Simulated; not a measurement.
# Eu (Im-3m) at temperature and pressure

Aim: how pressure changes the thermal expansion of Eu.

Main program and level: unnamed code; DFT PBE, scalar-relativistic, plane waves, PAW.

Most raw output is cut from this account.

The database entry behind the starting cell differs from later determinations by our own check (about 0.5 % long), so it need not match the best structure at ambient conditions.

## 1. The structure

It takes space group Im-3m (No. 229, cubic). The conventional cell has a = 4.606 Å, b = 4.606 Å, c = 4.606 Å, α = 90.00°, β = 90.00°, γ = 90.00°. Nearest to Eu lie 8 Eu at 3.99 Å.

## 2. Probe on a coarse mesh

A cheap single point shows whether the cell is a metal or an insulator and how far it is from rest; that sets the k-mesh and the occupations of what follows.

input.yaml

```yaml
crystal:
  lattice:
    - [-2.303, 2.303, 2.303]
    - [2.303, -2.303, 2.303]
    - [2.303, 2.303, -2.303]
  atoms:
    - { symbol: Eu, position: [0.0, 0.0, 0.0], spin: 7.0 }
kpoints:
  mp_grid: { grid: [6, 6, 6] }
hamiltonian:
  xc: pbe
scf:
  occupations: { method: gaussian, width: 0.1 }
  lower_state_search: "off"
output:
  forces: true
  stress: true
  eigenvalues: true
  populations: true
magnetization:
  spin_polarized: true
```

Started as:

```bash
$ dft run input.yaml --threads 8 --pin off --max-ram 16384MiB --backend cpu --events-out ev --progress --plain --runs-dir out
```

Elapsed: 1.4 s, on 8 threads of Arm Neoverse V1, shared host; peak memory 0.32 GiB.

Numbers from this step:

```
magnetization          : 7.493 μB
absolute magnetization : 7.493 μB
site moments           : 7.156 μB
pressure               : -1.624 GPa
volume per atom        : 48.86 Å³/atom
gap on the k-mesh      : 0 eV
```

Site moment by atom:

```
atom  site moment (μB)
 Eu1              7.16
```

The start is under -1.6 GPa at this level and looks like a metal on this mesh.

## 3. Finding the static equilibrium

The vibrations must be taken about the equilibrium of this functional, not about the starting cell, so the structure is relaxed.

input.yaml, the sections that differ from step 2:

```yaml
crystal:
  lattice:
    - [-2.303, 2.303, 2.303]
    - [2.303, -2.303, 2.303]
    - [2.303, 2.303, -2.303]
  atoms:
    - { symbol: Eu, position: [0.0, 0.0, 0.0], spin: 7.87 }
kpoints:
  mp_grid: { grid: [14, 14, 14] }
output:
  forces: true
  stress: true
  eigenvalues: true
  populations: true
  write_density: true
  write_potential: true
  elf: true
  volumetric_format: npy
relax:
  adjacent_minimum: "off"
  f_tol: 0.005
  max_steps: 80
  cell: { stress_tol: 0.05 }
# hamiltonian, scf, magnetization: as in step 2
```

The job ended after 13 s (8 threads; peak memory 0.48 GiB; 93 s of CPU time).

Step by step:

```csv
step,energy less that of the first step (eV),largest force component (eV/Å),pressure (GPa),volume (Å³)
1,0.0000,0.0000,-1.56,48.86
2,-0.0179,0.0000,-1.20,46.89
3,-0.0387,0.0000,0.31,41.34
4,-0.0391,0.0000,-0.02,42.32
5*,-0.0363,0.0000,-0.06,42.32
6,-0.0364,0.0000,-0.01,42.15
7*,-0.0364,0.0000,-0.01,42.15
```

Relaxation steps marked * repeat the geometry before them on a plane-wave basis chosen anew for their cell, so energy and pressure can jump there.

```
conventional cell, symmetrised  before  after   change
                         a (Å)   4.606  4.385   -4.8 %
                         b (Å)   4.606  4.385   -4.8 %
                         c (Å)   4.606  4.385   -4.8 %
              volume (Å³/atom)   48.86  42.15  -13.7 %
```

The relaxed structure:

```xyz
1
Lattice="-2.1924 2.1924 2.1924 2.1924 -2.1924 2.1924 2.1924 2.1924 -2.1924" Properties=species:S:1:pos:R:3 pbc="T T T"
Eu    0.0000    0.0000    0.0000
```

Numbers from this step:

| Quantity | Value |
| --- | --- |
| magnetization | 7.254 μB |
| absolute magnetization | 7.254 μB |
| site moments | 7.010 μB |
| pressure | -0.007520 GPa |
| volume per atom | 42.15 Å³/atom |

Site moment by atom:

| atom | site moment (μB) |
| --- | --- |
| Eu1 | 7.01 |

Spin density in the ac plane of the conventional cell at fractional y = 0.000, with atoms of Eu within 0.2 Å of it.

Ten even steps from '0' (0 e/Å³) to '9' (15 e/Å³), each cell a mean:
```
73000000000015
10000000000001
00000000000000
00000000000000
00000000000000
00000000000000
00000000000000
00000000000000
00000000000000
00000000000000
00000000000000
00000000000000
41000000000003
94000000000017
```
Columns run along a (4.4 Å), rows up along c (4.4 Å), edges of the conventional cell, whose origin can differ from the input's. Atoms in or near the plane, at fractional coordinates: Eu at (0.00, 0.00).

Valence density in the ac plane of the conventional cell at fractional y = 0.000, with atoms of Eu within 0.2 Å of it. It is the smooth field of the valence electrons, not physical close to the nuclei.

Ten steps, logarithmic in the rise over the least value, from '0' (0 e/Å³) to '9' (14 e/Å³), each cell a mean:
```
98631000002579
76520000001357
54310000000235
22100000000012
00000000000000
00000000000000
00000000000000
00000000000000
00000000000000
11000000000001
43200000000123
65420000001356
87531000002468
98641000002579
```
Columns run along a (4.4 Å), rows up along c (4.4 Å), edges of the conventional cell, whose origin can differ from the input's. Atoms in or near the plane, at fractional coordinates: Eu at (0.00, 0.00).

ELF in the ac plane of the conventional cell at fractional y = 0.000, with atoms of Eu within 0.2 Å of it. It is the smooth field of the valence electrons, not physical close to the nuclei.

Values, 14 rows by 14 columns, each cell a mean:
```
0.29 0.62 0.74 0.51 0.20 0.17 0.35 0.43 0.26 0.14 0.31 0.65 0.75 0.48
0.73 0.75 0.65 0.36 0.14 0.19 0.39 0.46 0.30 0.14 0.21 0.51 0.73 0.75
0.68 0.60 0.40 0.19 0.13 0.26 0.44 0.49 0.36 0.18 0.12 0.26 0.51 0.65
0.34 0.27 0.17 0.13 0.19 0.35 0.48 0.50 0.43 0.27 0.14 0.12 0.21 0.31
0.15 0.14 0.15 0.22 0.33 0.43 0.48 0.49 0.47 0.39 0.27 0.18 0.14 0.14
0.25 0.27 0.32 0.39 0.45 0.47 0.47 0.46 0.47 0.47 0.43 0.36 0.30 0.26
0.42 0.44 0.47 0.50 0.50 0.47 0.45 0.44 0.46 0.49 0.50 0.49 0.46 0.43
0.34 0.37 0.42 0.46 0.48 0.47 0.46 0.45 0.47 0.48 0.48 0.44 0.39 0.35
0.16 0.17 0.22 0.30 0.39 0.46 0.47 0.47 0.47 0.43 0.35 0.26 0.19 0.17
0.21 0.17 0.13 0.15 0.25 0.39 0.48 0.50 0.45 0.33 0.19 0.13 0.14 0.20
0.54 0.45 0.27 0.13 0.15 0.30 0.46 0.50 0.39 0.22 0.13 0.19 0.36 0.51
0.76 0.72 0.55 0.27 0.13 0.22 0.42 0.47 0.32 0.15 0.17 0.40 0.65 0.74
0.55 0.73 0.72 0.45 0.17 0.17 0.37 0.44 0.27 0.14 0.27 0.60 0.75 0.62
0.10 0.55 0.76 0.54 0.21 0.16 0.34 0.42 0.25 0.15 0.34 0.68 0.73 0.29
```
Columns run along a (4.4 Å), rows up along c (4.4 Å), edges of the conventional cell, whose origin can differ from the input's. Atoms in or near the plane, at fractional coordinates: Eu at (0.00, 0.00).

The relaxation ends with a pressure of -0.01 GPa.

## 4. A second relaxation

The relaxation is run once more from where the first one ended, as the script does after a large change of volume or of the gap, with mesh and occupations reviewed.

input.yaml, the sections that differ from step 3:

```yaml
crystal:
  lattice:
    - [-2.1923774898, 2.1923774898, 2.1923774898]
    - [2.1923774898, -2.1923774898, 2.1923774898]
    - [2.1923774898, 2.1923774898, -2.1923774898]
  atoms:
    - { symbol: Eu, position: [0.0, 0.0, 0.0], spin: 7.71 }
output:
  forces: true
  stress: true
  eigenvalues: true
  populations: true
# kpoints, hamiltonian, scf, magnetization, relax: as in step 3
```

Wall time 5 s (8 threads); peak memory 0.45 GiB.

Little changed from the start: no atom moved by 0.005 Å and no cell edge by 0.1 %.

This step gave:

* pressure: -0.007522 GPa

## 5. Relaxing to small residual forces and stress

The thresholds are tightened for a last relaxation ahead of the phonons, and where mesh or smearing change with them the cell follows.

input.yaml, the sections that differ from step 4:

```yaml
kpoints:
  mp_grid: { grid: [16, 16, 16] }
scf:
  occupations: { method: gaussian, width: 0.15 }
  lower_state_search: "off"
output:
  forces: true
  stress: true
  eigenvalues: true
  populations: true
  write_density: true
  write_potential: true
  elf: true
  volumetric_format: npy
relax:
  adjacent_minimum: "off"
  f_tol: 0.001
  max_steps: 60
  cell: { stress_tol: 0.01 }
# crystal, hamiltonian, magnetization: as in step 4
```

The job ended after 7.3 s (8 threads; peak memory 0.52 GiB).

Little changed from the start: no atom moved by 0.005 Å and no cell edge by 0.1 %.

This step gave:

- magnetization: 7.276 μB
- absolute magnetization: 7.276 μB
- site moments: 7.020 μB
- pressure: 0.008142 GPa
- volume per atom: 42.17 Å³/atom

Spin density in the ac plane of the conventional cell at fractional y = 0.000, with atoms of Eu within 0.2 Å of it.

Ten even steps from '_' (0 e/Å³) to '@' (15 e/Å³), each cell a mean:
```
##--____________________..++
..________________________..
____________________________
____________________________
____________________________
____________________________
____________________________
____________________________
____________________________
____________________________
____________________________
____________________________
==..______________________--
@@==____________________..##
```
Columns run along a (4.4 Å), rows up along c (4.4 Å), edges of the conventional cell, whose origin can differ from the input's. Atoms in or near the plane, at fractional coordinates: Eu at (0.00, 0.00).

ELF in the ac plane of the conventional cell at fractional y = 0.000, with atoms of Eu within 0.2 Å of it. It is the smooth field of the valence electrons, not physical close to the nuclei.

Ten even steps from '_' (0.10) to '@' (0.76), each cell a mean:
```
--##@@**....--==::__--%%@@++
@@@@%%--__..==++--__..**@@@@
%%##==..__::++++==..__::**%%
--::..__..--++**++::____..--
______..--==++++++==::..____
::::--==++++++++++++++==--::
==++++****++++++++++**++++==
--====++++++++++++++++++==--
__....--==++++++++==--::....
....____::==++**++--..____..
**++::____--++**==..__..--**
@@@@**::__..==++--__..==%%@@
**@@@@++....==++::__::##@@##
__**@@**..__--==::__--%%@@--
```
Columns run along a (4.4 Å), rows up along c (4.4 Å), edges of the conventional cell, whose origin can differ from the input's. Atoms in or near the plane, at fractional coordinates: Eu at (0.00, 0.00).

Valence density in the ac plane of the conventional cell at fractional y = 0.000, with atoms of Eu within 0.2 Å of it. It is the smooth field of the valence electrons, not physical close to the nuclei.

Values in e/Å³, 14 rows by 14 columns, each cell a mean:
```
11  7  3  1  0  0  0  0  0  0  0  1  4  9
 5  3  1  0  0  0  0  0  0  0  0  1  2  4
 2  1  0  0  0  0  0  0  0  0  0  0  1  1
 0  0  0  0  0  0  0  0  0  0  0  0  0  0
 0  0  0  0  0  0  0  0  0  0  0  0  0  0
 0  0  0  0  0  0  0  0  0  0  0  0  0  0
 0  0  0  0  0  0  0  0  0  0  0  0  0  0
 0  0  0  0  0  0  0  0  0  0  0  0  0  0
 0  0  0  0  0  0  0  0  0  0  0  0  0  0
 0  0  0  0  0  0  0  0  0  0  0  0  0  0
 1  1  0  0  0  0  0  0  0  0  0  0  0  1
 3  2  1  0  0  0  0  0  0  0  0  0  1  3
 8  5  2  1  0  0  0  0  0  0  0  1  3  7
14  8  3  1  0  0  0  0  0  0  0  2  5 11
```
Columns run along a (4.4 Å), rows up along c (4.4 Å), edges of the conventional cell, whose origin can differ from the input's. Atoms in or near the plane, at fractional coordinates: Eu at (0.00, 0.00).

The residual pressure is 0.0081 GPa, small enough for phonons.

## 6. An input with a fault

This input was changed on purpose, to see how the program answers.

input.yaml

```yaml
crystal:
  lattice:
    - [-2.1926282178, 2.1926282178, 2.1926282178]
    - [2.1926282178, -2.1926282178, 2.1926282178]
    - [2.1926282178, 2.1926282178, -2.1926282178]
  atoms:
    - { symbol: Eu, position: [0.0, 0.0, 0.0], spin: 7.72 }
kpoints:
  mp_grid: { grid: [16, 16, 16] }
hamiltonian:
  xc: pbe
scf:
  occupations: { method: gaussian, width: 0.15 }
  lower_state_search: "off"
  max_iter: 100
output:
  eigenvalues: true
  populations: true
magnetization:
  spin_polarized: true
phonons:
  method: dfpt
  qmesh: [4, 4, 4]
  thermal_expansion: { tmax: 1000 }
```

Wall time 0.02 s (8 threads); peak memory 0.023 GiB.

The program refused the input before any cycle.

The program's message: “Error: YAML parse error: error: line 24 column 24: unknown field `tmax`, expected one of pressure
  --> <input>:24:24
   |
22 |   method: dfpt
23 |   qmesh: [4, 4, 4]
24 |   thermal_expansion: { tmax: …”

The fault put into the input: a key of another program.

## 7. Relaxation under pressure, pressure 5 GPa

The study at pressure needs a start near its own equilibrium, so the cell is first relaxed to that pressure.

input.yaml, the sections that differ from step 6:

```yaml
scf:
  occupations: { method: gaussian, width: 0.15 }
  lower_state_search: "off"
output:
  forces: true
  stress: true
  eigenvalues: true
  populations: true
  write_density: true
  write_potential: true
  elf: true
  volumetric_format: npy
relax:
  adjacent_minimum: "off"
  f_tol: 0.001
  max_steps: 60
  cell: { stress_tol: 0.05, p_target: 5.0 }
# crystal, kpoints, hamiltonian, magnetization: as in step 6
# phonons: removed
```

Run time: 15 s. Hardware: 8 threads; peak memory 0.52 GiB.

Relaxation path:

```
step  energy less that of the first step (eV)  largest force component (eV/Å)  pressure (GPa)  volume (Å³)
   1                                   0.0000                          0.0000            0.01        42.17
   2                                   0.0292                          0.0000            2.22        37.12
   3                                   0.1445                          0.0000            5.98        32.29
   4                                   0.1069                          0.0000            4.91        33.43
   5                                   0.1100                          0.0000            5.00        33.32
  6*                                   0.1133                          0.0000            4.91        33.32
   7                                   0.1163                          0.0000            5.00        33.23
  8*                                   0.1163                          0.0000            5.00        33.23
```

Relaxation steps marked * repeat the geometry before them on a plane-wave basis chosen anew for their cell, so energy and pressure can jump there.

```
conventional cell, symmetrised  before  after   change
                         a (Å)   4.385  4.050   -7.6 %
                         b (Å)   4.385  4.050   -7.6 %
                         c (Å)   4.385  4.050   -7.6 %
              volume (Å³/atom)   42.17  33.23  -21.2 %
```

Final coordinates:

```cif
data_structure
_symmetry_space_group_name_H-M 'P 1'
_symmetry_Int_Tables_number 1
_cell_length_a 3.5078
_cell_length_b 3.5078
_cell_length_c 3.5078
_cell_angle_alpha 109.471
_cell_angle_beta 109.471
_cell_angle_gamma 109.471
_cell_volume 33.23
loop_
_atom_site_label
_atom_site_type_symbol
_atom_site_fract_x
_atom_site_fract_y
_atom_site_fract_z
_atom_site_occupancy
Eu1 Eu 0.00000 0.00000 0.00000 1
```

Numbers from this step:

* magnetization: 7.181 μB
* absolute magnetization: 7.181 μB
* site moments: 6.920 μB
* pressure: 5.000 GPa
* volume per atom: 33.23 Å³/atom

Site moment by atom:

```
atom  site moment (μB)
 Eu1              6.92
```

Spin density in the ac plane of the conventional cell at fractional y = 0.000, with atoms of Eu within 0.2 Å of it.

Values in e/Å³, 14 rows by 14 columns, each cell a mean:
```
11  6  1  0  0  0  0  0  0  0  0  0  3  8
 3  2  0  0  0  0  0  0  0  0  0  0  1  3
 1  0  0  0  0  0  0  0  0  0  0  0  0  0
 0  0  0  0  0  0  0  0  0  0  0  0  0  0
 0  0  0  0  0  0  0  0  0  0  0  0  0  0
 0  0  0  0  0  0  0  0  0  0  0  0  0  0
 0  0  0  0  0  0  0  0  0  0  0  0  0  0
 0  0  0  0  0  0  0  0  0  0  0  0  0  0
 0  0  0  0  0  0  0  0  0  0  0  0  0  0
 0  0  0  0  0  0  0  0  0  0  0  0  0  0
 0  0  0  0  0  0  0  0  0  0  0  0  0  0
 2  1  0  0  0  0  0  0  0  0  0  0  0  1
 8  4  1  0  0  0  0  0  0  0  0  0  2  6
15  8  2  0  0  0  0  0  0  0  0  1  3 11
```
Columns run along a (4.1 Å), rows up along c (4.1 Å), edges of the conventional cell, whose origin can differ from the input's. Atoms in or near the plane, at fractional coordinates: Eu at (0.00, 0.00).

Valence density in the ac plane of the conventional cell at fractional y = 0.000, with atoms of Eu within 0.2 Å of it. It is the smooth field of the valence electrons, not physical close to the nuclei.

Ten steps, logarithmic in the rise over the least value, from '_' (0 e/Å³) to '@' (14 e/Å³), each cell a mean:
```
@@%%**==..__________::++##@@
%%##++--..__________::==**##
++++--..____________..::==++
--::..________________..::::
..__________________________
____________________________
____________________________
____________________________
____________________________
::....__________________....
====::..______________..--==
##**==::..__________..--++**
@@%%**==..__________::++##%%
@@@@##==::________..--++%%@@
```
Columns run along a (4.1 Å), rows up along c (4.1 Å), edges of the conventional cell, whose origin can differ from the input's. Atoms in or near the plane, at fractional coordinates: Eu at (0.00, 0.00).

Electrostatic potential energy in the ac plane of the conventional cell at fractional y = 0.000, with atoms of Eu within 0.2 Å of it. With pseudopotentials it is smooth inside the atoms' cores, unlike the true potential.

Values in eV, 14 rows by 14 columns, each cell a mean:
```
-49 -44 -28  -7   6  11  13  14  13  10   2 -16 -36 -48
-39 -31 -17  -1   8  12  13  14  13  10   5  -7 -24 -36
-18 -13  -3   5  10  12  14  14  13  12   8   2  -7 -16
  1   3   6  10  12  13  14  14  14  13  11   8   5   2
  9  10  11  12  13  14  14  14  14  13  13  12  10  10
 13  13  13  13  14  14  14  14  14  14  14  13  13  13
 14  14  14  14  14  14  14  14  14  14  14  14  14  14
 13  13  14  14  14  14  14  14  14  14  14  14  13  13
 11  11  12  13  13  14  14  14  14  14  13  12  12  11
  5   7   9  11  12  13  14  14  14  13  12  10   8   6
 -9  -5   2   7  11  13  14  14  13  12  10   5  -1  -7
-31 -24 -12   2   9  12  14  14  13  11   6  -3 -17 -28
-47 -40 -24  -5   7  11  13  14  13  10   3 -13 -31 -44
-49 -47 -31  -9   5  11  13  14  13   9   1 -18 -39 -49
```
Columns run along a (4.1 Å; values clipped at the 3rd and 97th percentile), rows up along c (4.1 Å), edges of the conventional cell, whose origin can differ from the input's. Atoms in or near the plane, at fractional coordinates: Eu at (0.00, 0.00).

(Part 1 of 2 ends here.)

[Logs are printed without paths, hosts, clocks, repeated set-up lines and the standing remarks that a program may print on its own settings, such as how far it seeks lower states.]

[Hosts, paths, dates, database ids (printed as entryN), source tags and the programs' standing remarks are cut or masked in the printed files.]

[A step with changed settings may run another functional than the one named; its input shows which.]
